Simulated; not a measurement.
## InTe (GaSe-type monolayer): band gap by G0W0 on PBE

Wanted: the gap of InTe (GaSe-type monolayer) with a many-body correction, and the time that it takes.

Method: PBE, then G0W0 on it, plane waves, PAW.

### 1. The starting structure

The cell holds 4 atoms: 2 In and 2 Te. Cell: a = 4.378 Å, b = 4.378 Å, c = 37.500 Å, α = 90.0°, β = 90.0°, γ = 120.0°. Vacuum lies along c.

The start is a generated structure, not a measured one. Spin-orbit coupling is left out unless a step names it. The Coulomb interaction is cut off across the vacuum.

### 2. Relaxing the structure

The structure is relaxed first.

This step: DFT, PBE, plane waves, PAW; PAW set soft_1.

Contents of input.yaml:

```yaml
crystal:
  lattice:
    - [4.378496, 0.0, 0.0]
    - [-2.189248, 3.7918887664, 0.0]
    - [0.0, 0.0, 37.5]
  atoms:
    - { symbol: In, position: [0.3333333333, 0.6666666667, 0.5378666666] }
    - { symbol: In, position: [0.3333333333, 0.6666666667, 0.4621333334] }
    - { symbol: Te, position: [0.6666666667, 0.3333333333, 0.5689041067] }
    - { symbol: Te, position: [0.6666666667, 0.3333333333, 0.4310958933] }
  periodic: [true, true, false]
kpoints:
  mp_grid: { grid: [6, 6, 1] }
hamiltonian:
  xc: pbe
  pseudopotentials: { kind: paw, paw: { folder: soft_1 } }
scf:
  occupations: { method: fermi_dirac, width: 0.02 }
relax:
  f_tol: 0.01
  max_steps: 100
  cell: {}
```

Launch:

```sh
dft run input.yaml --threads 3 --pin off --max-ram 92160MiB --backend cuda --events-out ev --progress --plain --runs-dir out --devices 1 --max-vram 13GiB
```

Numbers of over 12 decimals in the logs are rounded to 6 here.

The log of the run:

```text
GPUs: using 1 of 1 available (devices: 1).
Engine: dft, x86_64-unknown-linux-gnu
Pseudopotentials: kind: paw
Pseudopotential: In, paw, valence charge 13, recommended cutoff 420 eV (normal), soft_1/In.paw
Pseudopotential: Te, paw, valence charge 16, recommended cutoff 420 eV (normal), soft_1/Te.paw
Functional definition: PBE
  parameter kappa = 0.804
  parameter beta = 0.066725
  exchange = pbe_x(kappa = kappa, mu = beta*pi^2/3)
  correlation = pbe_c(beta = beta)
device memory: the entry about to start is reckoned to put 4.6 GiB on a device that reports 55.1 GiB free (of which the cap on the GPU budget leaves the run 13.0 GiB)
GPU FFT provider: cuFFT
GPU libraries: cuBLAS 13.8.2, cuFFT 12.4.0, cuSOLVER 12.3.4
Crystal: 4 atoms, lattice volume = 622.604 Å³
Basis set: ecut = 420 eV, 12251 PW (Γ), exchange–correlation on 60×60×512 points (8 copies of the dense FFT grid, shifted against one another)
Bands: 35, of which v1, the nominal top of the filled ones, is band 29 counted from 1 (28 counted from 0)
Symmetry: 12 space group operations
Space group: P-6m2 (ITA 187), of the structure as read, at distance tolerance 8.5e-5 Å
k-points: 7 of 36 (time reversal used)
Non-local potential: In, projectors of the file, l = 0: 2, l = 1: 2, l = 2: 2, l = 3: 1
Non-local potential: Te, projectors of the file, l = 0: 2, l = 1: 2, l = 2: 2, l = 3: 1
PAW form: soft (Blöchl's): semilocal exchange-correlation on the pseudo side does not see the compensation charge
PAW one-centre angular grid: In, 590 points (default); XC on 64 Gauss nodes
PAW one-centre angular grid: Te, 590 points (default); XC on 64 Gauss nodes
Initial density: superposition of atomic densities (neutral atoms: chi_scale 0, normalization atom)
Initial wavefunctions: pseudopotential atomic-orbital guess
GPU buffer pool allocated for 230400 grid points (all kernels)
GPU transforms: local potential and band sums: pruned to the plane-wave sphere, on 30×30×250
Functional: x = pbe(κ = 0.804, μ = 0.219515), c = pbe(β = 0.066725)
iter 1 solved again at ethr=1.54e-3 eV; its pass at ethr=3.10e-3 eV (dr2=8.93e-1 eV) is discarded
SCF iter   1: F=—  HF=-25157.212285 eV  |F-HF|=—  |Δ(HF+E_count)|=         —  Δρ=1.02e-2  dr2=8.95e-1  ethr=1.54e-3  ⟨swp⟩=1.0  Hψ=1864  notcnv=0
preconditioner: auto → Resta (q_TF=auto, 1.837 Å⁻¹)  ε∞=1.5  [insulator: Δε(μ)=0.928 eV  Ē_g=13.083 eV  σ=0.020 eV  W_gap=1.00  n_scr=74 (ndim 8)  ℏωp=9.2 eV  f_vac=0.749  D(μ)=0.00/eV (n_scr^D=0)  ε∞_Penn≈1.5  vacuum switching on, ρ_ref=1.2e-2 e/Å³]
SCF iter   2: F=—  HF=-25157.043831 eV  |F-HF|=—  |Δ(HF+E_count)|=   1.68e-1  Δρ=5.37e-3  dr2=1.55e-1  ethr=1.54e-3  ⟨swp⟩=3.9  Hψ=481  notcnv=0
SCF iter   3: F=—  HF=-25157.051257 eV  |F-HF|=—  |Δ(HF+E_count)|=   7.43e-3  Δρ=2.18e-3  dr2=8.97e-2  ethr=2.67e-4  ⟨swp⟩=4.6  Hψ=613  notcnv=0  defer=4
SCF iter   4: F=—  HF=-25157.039776 eV  |F-HF|=—  |Δ(HF+E_count)|=   1.15e-2  Δρ=7.26e-4  dr2=1.12e-2  ethr=1.55e-4  ⟨swp⟩=4.7  Hψ=505  notcnv=0  defer=7
SCF iter   5: F=—  HF=-25157.038605 eV  |F-HF|=—  |Δ(HF+E_count)|=   1.17e-3  Δρ=2.32e-4  dr2=2.10e-4  ethr=1.93e-5  ⟨swp⟩=3.9  Hψ=484  notcnv=0  defer=7
SCF iter   6: F=—  HF=-25157.038600 eV  |F-HF|=—  |Δ(HF+E_count)|=   5.03e-6  Δρ=7.56e-5  dr2=2.86e-5  ethr=3.62e-7  ⟨swp⟩=3.1  Hψ=521  notcnv=0  defer=7
SCF iter   7: F=—  HF=-25157.038827 eV  |F-HF|=—  |Δ(HF+E_count)|=   2.27e-4  Δρ=2.43e-5  dr2=2.86e-6  ethr=4.93e-8  ⟨swp⟩=2.7  Hψ=513  notcnv=0  defer=7
SCF iter   8: F=—  HF=-25157.038828 eV  |F-HF|=—  |Δ(HF+E_count)|=   9.64e-7  Δρ=7.36e-6  dr2=2.44e-7  ethr=4.92e-9  ⟨swp⟩=2.9  Hψ=477  notcnv=0  defer=7
SCF iter   9: F=-25157.038828 eV  HF=-25157.038828 eV  |F-HF|=1.19e-8  |Δ(HF+E_count)|=   2.40e-8  Δρ=2.10e-6  dr2=2.37e-8  ethr=1.72e-10  ⟨swp⟩=6.9  Hψ=1112  notcnv=0
SCF 1 converged in 9 iterations: F = -25157.038828 eV  dr2 = 2.37e-8
  greatest PAW one-centre occupation: 0.998 electrons in one spin orbital (limit 2), on the Te atom at site 3 (counted from 0), in its partial waves of l = 2
relax step   1: F+E_penalty+E_count = -25157.03882833 eV  Δ(F+E_penalty+E_count) = +0.000e0 eV  max|allowed force component| = 1.136e0 eV/Å  Δτ_max = 0.0000 Å  P = +3.300 N/m  Ω = 622.604 Å³  fix = [c, alpha, beta]  reactions: c +0.000 N/m  (9 SCF iters, dr2 threshold 1.00e-7 eV, accepted)
[...]
relax step   2: F+E_penalty+E_count = -25157.17178161 eV  Δ(F+E_penalty+E_count) = -1.330e-1 eV  max|allowed force component| = 1.463e0 eV/Å  Δτ_max = 0.1947 Å  P = -1.104 N/m  Ω = 629.022 Å³  energy of the carried Pulay correction = -2.065e-4 eV  fix = [c, alpha, beta]  reactions: c -0.000 N/m  (7 SCF iters, dr2 threshold 4.00e-7 eV, accepted)
[...]
relax step   3: F+E_penalty+E_count = -25157.28972559 eV  Δ(F+E_penalty+E_count) = -1.179e-1 eV  max|allowed force component| = 3.119e-2 eV/Å  Δτ_max = 0.0927 Å  P = -0.099 N/m  Ω = 626.801 Å³  energy of the carried Pulay correction = -1.354e-4 eV  fix = [c, alpha, beta]  reactions: c -0.000 N/m  (6 SCF iters, dr2 threshold 4.00e-7 eV, accepted)
[...]
relax step   4: F+E_penalty+E_count = -25157.29004207 eV  Δ(F+E_penalty+E_count) = -3.165e-4 eV  max|allowed force component| = 1.208e-2 eV/Å  Δτ_max = 0.0042 Å  P = -0.048 N/m  Ω = 626.072 Å³  energy of the carried Pulay correction = -1.120e-4 eV  fix = [c, alpha, beta]  reactions: c -0.000 N/m  (5 SCF iters, dr2 threshold 6.08e-8 eV, accepted)
[...]
relax step   5: F+E_penalty+E_count = -25157.29013159 eV  Δ(F+E_penalty+E_count) = -8.952e-5 eV  max|allowed force component| = 2.402e-3 eV/Å  Δτ_max = 0.0018 Å  P = -0.013 N/m  Ω = 625.203 Å³  energy of the carried Pulay correction = -8.404e-5 eV  fix = [c, alpha, beta]  reactions: c -0.000 N/m  (5 SCF iters, dr2 threshold 9.13e-9 eV, accepted)
[...]
relax step   6: F+E_penalty+E_count = -25157.29020833 eV  Δ(F+E_penalty+E_count) = -7.673e-5 eV  max|allowed force component| = 2.384e-3 eV/Å  Δτ_max = 0.0000 Å  P = -0.013 N/m  Ω = 625.203 Å³  fix = [c, alpha, beta]  reactions: c -0.000 N/m  stress off target by 1.34e-2 N/m on what of the cell is left free  SCF on the basis re-selected at this cell (its energy is not comparable with the rows above)  (7 SCF iters)
basis re-selected at this cell: Δ(F+E_penalty+E_count) = -7.673e-5 eV, ΔP = -0.001 N/m vs the last step (what re-selecting the basis moved, of the pressure what is left beyond the Pulay correction that the steps carried, after the strain that the cell walked since its last selection, with what the two solves' SCF thresholds leave and, on support functions, any second-order correction that the steps lacked; it is no m [...]
SCF converged after 7 iterations
Free energy (F): -25157.290208 eV
Harris-Foulkes:  -25157.290208 eV  (|F-HF|=8.01e-9)
Internal energy: -25157.290208 eV  (E = F + TS)
E sigma→0 (E₀):  -25157.290208 eV
Fermi energy:    -4.737097 eV
--- Per-component energies (eV) ---
  E_band       = -1385.552951
  E_kinetic    = 778.200841
  E_local      = -128487.162371  (includes V_loc(G=0)·N_el)
  E_nonlocal   = 786.186094
  E_hartree    = 63632.440298
  E_xc         = -528.672742
  E_vxc        = -379.593705  (∫ρ·V_xc dr)
  E_paw        = -17761.914404  (= ΣΔE_a)
  E_vpaw       = -1348.064984  (= ΣTr[D̂ρ^β])
  E_aug_tail   = 0.000497  (compensation charges beyond the density's cutoff)
  E_ewald      = 56423.631578
  E_smearing   = -0.000000  (= −TS)
  E_closure    = -0.000000  (closes the sum)
  Σ components = -25157.290208   (vs F -25157.290208, Δ=0.00e0)
--- Forces (eV/Å), atoms counted from 1 ---
  atom   1  In     0.00000000    -0.00000000     0.00238407
  atom   2  In     0.00000000    -0.00000000    -0.00238407
  atom   3  Te    -0.00000000     0.00000000     0.00000433
  atom   4  Te    -0.00000000     0.00000000    -0.00000433
  max |Σ_I F_I| component: 8.10e-17 eV/Å
--- 2D stress c σ (N/m, compression-positive) ---
       -0.013399       0.000000      -0.000000
        0.000000      -0.013399      -0.000000
       -0.000000      -0.000000      -0.000000
  P = ½ c Tr σ = -0.0134 N/m
--- Band table (eV; the first three rows and the last of 7) ---
  k-point 0: bands = [... 25 lower, -5.8436, -5.7345, -5.7345, -5.4569, -4.0775, -3.1982, -1.6681 (-1.6681°), -1.6681 (-1.6681°), ... 2 higher]
  k-point 1: bands = [... 25 lower, -6.7291, -6.1620, -6.0152, -5.4335, -3.2798, -2.7545, -1.7344, -1.3534 (-1.3534°), ... 2 higher]
  k-point 2: bands = [... 25 lower, -6.9599, -6.6648, -6.4718, -5.9039, -3.5349, -3.2812, -1.4542, -1.3724, ... 2 higher]
  k-point 6: bands = [... 25 lower, -7.9627, -7.0149, -6.7006, -6.5221, -3.1262, -3.0667, -1.5542, -0.9351, ... 2 higher]
  ° read free of the cell's end (the report's vacuum.weakly_bound_levels)
--- Relaxed structure (5 steps of the walk, 5 accepted, 1 SCFs on fresh bases) ---
  F+E_penalty+E_count = -25157.29020833 eV   max|allowed force component| = 2.384e-3 eV/Å   (the final SCF, on the basis selected at the relaxed cell)
  cell:  # Å, volume = 625.2027 Å³
    - [4.387625, 0, 0]
    - [-2.193812, 3.799795, 0]
    - [0, 0, 37.5]
  atoms:
    - { symbol: In, position: [0.333333, 0.666667, 0.537628] }
    - { symbol: In, position: [0.333333, 0.666667, 0.462372] }
    - { symbol: Te, position: [0.666667, 0.333333, 0.574442] }
    - { symbol: Te, position: [0.666667, 0.333333, 0.425558] }
```

Run time: 14 s. Hardware: 1 × NVIDIA H100 80GB HBM3 (shared by 6 runs) with 3 threads of AMD EPYC 7R13 (Zen 3), shared host; peak memory 1.1 GiB; 13 s of CPU time.

The steps of the relaxation:

```csv
step,energy less that of the first step (eV),largest force component (eV/Å),volume (Å³)
1,0.0000,1.1362,622.60
2,-0.1330,1.4627,629.02
3,-0.2509,0.0312,626.80
4,-0.2512,0.0121,626.07
5,-0.2513,0.0024,625.20
6*,-0.2514,0.0024,625.20
```

Relaxation steps marked * repeat the geometry before them on a plane-wave basis chosen anew for their cell, so energy and pressure can jump there.

The run keeps the 12 symmetry operations that it works with, so distortions that break them were not tested.

```csv
cell as run,before,after,change
a (Å),4.378,4.388,+0.2 %
b (Å),4.378,4.388,+0.2 %
```

The atoms that moved most (Å, along periodic axes as changes of fractional coordinates times the final cell, across vacuum about the mean position):

```csv
atom,dx,dy,dz,length
Te3,0.000,0.000,0.208,0.208
Te4,0.000,0.000,-0.208,0.208
In1,0.000,0.000,-0.009,0.009
In2,0.000,0.000,0.009,0.009
```

Final coordinates:

```xyz
4
Lattice="4.3876 0.0000 0.0000 -2.1938 3.7998 0.0000 0.0000 0.0000 37.5000" Properties=species:S:1:pos:R:3
In    0.0000    2.5332   20.1611
In    0.0000    2.5332   17.3389
Te    2.1938    1.2666   21.5416
Te    2.1938    1.2666   15.9584
```

The program's warnings for this run: band table not solved further.

### 3. Bands along the symmetry lines

Levels along a band path and on the mesh show where this functional puts the band edges.

The cell differs from the one that the last finished run ended in (c 37.500 → 34.400 Å).

Contents of input.yaml:

```yaml
crystal:
  lattice:
    - [4.387624837, 0.0, 0.0]
    - [-2.1938124185, 3.7997945711, 0.0]
    - [0.0, 0.0, 34.4]
  atoms:
    - { symbol: In, position: [0.3333333333, 0.6666666667, 0.541019175] }
    - { symbol: In, position: [0.3333333333, 0.6666666667, 0.458980825] }
    - { symbol: Te, position: [0.6666666667, 0.3333333333, 0.5811509053] }
    - { symbol: Te, position: [0.6666666667, 0.3333333333, 0.4188490947] }
  periodic: [true, true, false]
kpoints:
  mp_grid: { grid: [6, 6, 1] }
  band_path:
    path:
      - [0, 0, 0]
      - [0.5, 0, 0]
      - [0.3333333333333, 0.3333333333333, 0]
      - [0, 0, 0]
    npoints: 10
hamiltonian:
  xc: pbe
  pseudopotentials: { kind: paw, paw: { folder: soft_1 } }
scf:
  occupations: { method: fermi_dirac, width: 0.02 }
  n_extra_bands: 5
output:
  eigenvalues: true
  forces: true
  stress: true
  write_density: true
  write_potential: true
  elf: true
  volumetric_format: npy
```

The log of the run:

```text
[...]
GPUs: using 1 of 1 available (devices: 1).
[...]
GPU FFT provider: cuFFT
GPU libraries: cuBLAS 13.8.2, cuFFT 12.4.0, cuSOLVER 12.3.4
Crystal: 4 atoms, lattice volume = 573.519 Å³
Basis set: ecut = 420 eV, 11293 PW (Γ), exchange–correlation on 60×60×480 points (8 copies of the dense FFT grid, shifted against one another)
Bands: 34, of which v1, the nominal top of the filled ones, is band 29 counted from 1 (28 counted from 0)
Symmetry: 12 space group operations
[...]
k-points: 7 of 36 (time reversal used)
[...]
GPU buffer pool allocated for 216000 grid points (all kernels)
[...]
SCF iter   9: F=-25157.290221 eV  HF=-25157.290221 eV  |F-HF|=4.52e-9  |Δ(HF+E_count)|=   1.52e-7  Δρ=1.24e-6  dr2=9.43e-9  ethr=1.72e-10  ⟨swp⟩=23.3  Hψ=2468  notcnv=0
SCF 1 converged in 9 iterations: F = -25157.290221 eV  dr2 = 9.43e-9
[...]
NSCF: frozen V_eff on 31 k-points
SCF converged after 9 iterations
Free energy (F): -25157.290221 eV
[...]
Internal energy: -25157.290221 eV  (E = F + TS)
E sigma→0 (E₀):  -25157.290221 eV
Fermi energy:    -4.737076 eV
[...]
--- Forces (eV/Å), atoms counted from 1 ---
  atom   1  In     0.00000000    -0.00000000     0.00239065
  atom   2  In     0.00000000    -0.00000000    -0.00239065
  atom   3  Te    -0.00000000     0.00000000    -0.00000997
  atom   4  Te    -0.00000000     0.00000000     0.00000997
  max |Σ_I F_I| component: 8.79e-17 eV/Å
--- 2D stress c σ (N/m, compression-positive) ---
       -0.013286       0.000000       0.000000
       -0.000000      -0.013286      -0.000000
        0.000000       0.000000       0.000000
  P = ½ c Tr σ = -0.0133 N/m
--- Band table (eV; the first three rows and the last of 7) ---
  k-point 0: bands = [... 25 lower, -5.8435, -5.7345, -5.7345, -5.4569, -4.0775, -3.1982, -1.6681, -1.6681, ... 1 higher]
  k-point 1: bands = [... 25 lower, -6.7291, -6.1620, -6.0152, -5.4335, -3.2797, -2.7545, -1.7344, -1.3534, ... 1 higher]
  k-point 2: bands = [... 25 lower, -6.9599, -6.6647, -6.4717, -5.9039, -3.5349, -3.2812, -1.4542, -1.3724, ... 1 higher]
  k-point 6: bands = [... 25 lower, -7.9626, -7.0149, -6.7006, -6.5221, -3.1262, -3.0667, -1.5542, -0.9350, ... 1 higher]
```

Wall time 13 s (1 × NVIDIA H100 80GB HBM3 (shared by 6 runs) with 3 threads); peak memory 1.1 GiB.

The column dr2 measures how far the density is from self-consistency, as an energy; F and HF (Harris–Foulkes) agree once it is small.

Numbers from this step:

| Property | Result |
| --- | --- |
| filled bands | 29 |
| gap | 1.325 eV |
| valence top at | k = (0.067, 0.067, 0.000) |
| conduction bottom at | Γ |
| least direct gap | 1.379 eV |
| cell height | 34.4 Å |
| thickness between outer atoms | 5.583 Å |
| ionisation potential (top face) | 5.403 eV |
| electron affinity (top face) | 4.077 eV |

Over mesh and path the gap is 1.325 eV, from k = (0.067, 0.067, 0.000) to k = Γ. The least direct gap found is 1.379 eV, at k = Γ. On the 6×6×1 mesh alone the same run gives 1.356 eV, so that mesh misses an edge of PBE: 1.356 − 1.325 = +0.031 eV.

Electronic bands along the path, in eV, zero at the top of the highest nominally filled band:

```csv
point,band 26,band 27,band 28,band 29,band 30,band 31,band 32,band 33
Γ,-0.44,-0.33,-0.33,-0.05,1.33,2.20,3.73,3.73
halfway,-1.59,-1.03,-0.85,-0.19,2.13,2.30,4.05,4.23
M,-1.47,-1.38,-1.26,-1.04,1.51,2.09,3.68,3.70
halfway,-2.06,-1.80,-1.20,-1.07,2.03,2.53,3.70,4.31
K,-2.56,-1.61,-1.30,-1.12,2.28,2.34,3.85,4.47
halfway,-1.56,-1.52,-1.31,-0.24,2.42,2.86,3.52,4.32
Γ,-0.44,-0.33,-0.33,-0.05,1.33,2.20,3.73,3.73
```

Electrostatic potential energy in the ca plane at fractional y = 0.333, with atoms of Te within 0.2 Å of it. With pseudopotentials it is smooth inside the atoms' cores, unlike the true potential.

Values in eV, 7 rows by 16 columns, each cell a mean:
```
  0   0   0   0   0   0  -5 -18  -7  -2  -2  -3 -12 -14  -2   0
  0   0   0   0   0  -1 -17 -20 -18  -1  -1  -3 -24 -24  -5   0
  0   0   0   0   0  -1 -19  -9 -20  -1  -1  -4 -22 -19  -6   0
  0   0   0   0   0   0  -9 -27 -10  -2  -1  -3 -19 -22  -3   0
  0   0   0   0   0   0  -2  -5  -5  -3  -2  -4  -5  -4  -1   0
  0   0   0   0   0   0  -1  -2  -6  -5  -3  -7  -4  -1   0   0
  0   0   0   0   0   0  -1  -3  -5  -4  -3  -5  -4  -2  -1   0
```
Columns run along c (16.0 Å, from fractional 0.21 to 0.67 of the cell; values clipped at the 3rd and 97th percentile), rows up along a (4.4 Å). Atoms in or near the plane, at fractional coordinates: Te at (0.58, 0.67), Te at (0.42, 0.67).

ELF in the ca plane at fractional y = 0.333, with atoms of Te within 0.2 Å of it. It is the smooth field of the valence electrons, not physical close to the nuclei.

Ten even steps from '0' (0.00) to '9' (0.84), each cell a mean:
```
00000000000001246887777642111123577778876420
00000000000012479976456763100014675456898641
00000000000013689963124664100025753114799752
00000000000014689851003564100025642002699853
00000000000013689852013664100025752003799853
00000000000013589974335763100024764335899742
00000000000001368887667753110123677667887521
00000000000000124677776532222222456777654210
00000000000000001223443322334332233433210000
00000000000000000000122223344432222110000000
00000000000000000011222223344432222221100000
00000000000000012455665332233322345665432100
```
Columns run along c (16.0 Å, from fractional 0.21 to 0.67 of the cell), rows up along a (4.4 Å). Atoms in or near the plane, at fractional coordinates: Te at (0.58, 0.67), Te at (0.42, 0.67).

(Continued in part 2 of 2.)

[Paths, hosts, dates, memory and timing lines, banners, echoed tables and standing remarks are left out of the program output.]

[Logs are printed without paths, hosts, clocks, repeated set-up lines and the standing remarks that a program may print on its own settings, such as how far it seeks lower states.]

[Runs of the session that timed out or met a known fault of the program may be left out.]

[Cells called generated may have been cut or substituted from an entry of the Crystallography Open Database or the Materials Project.]

[Hosts, paths, dates, database ids (printed as entryN), source tags and the programs' standing remarks are cut or masked in the printed files.]
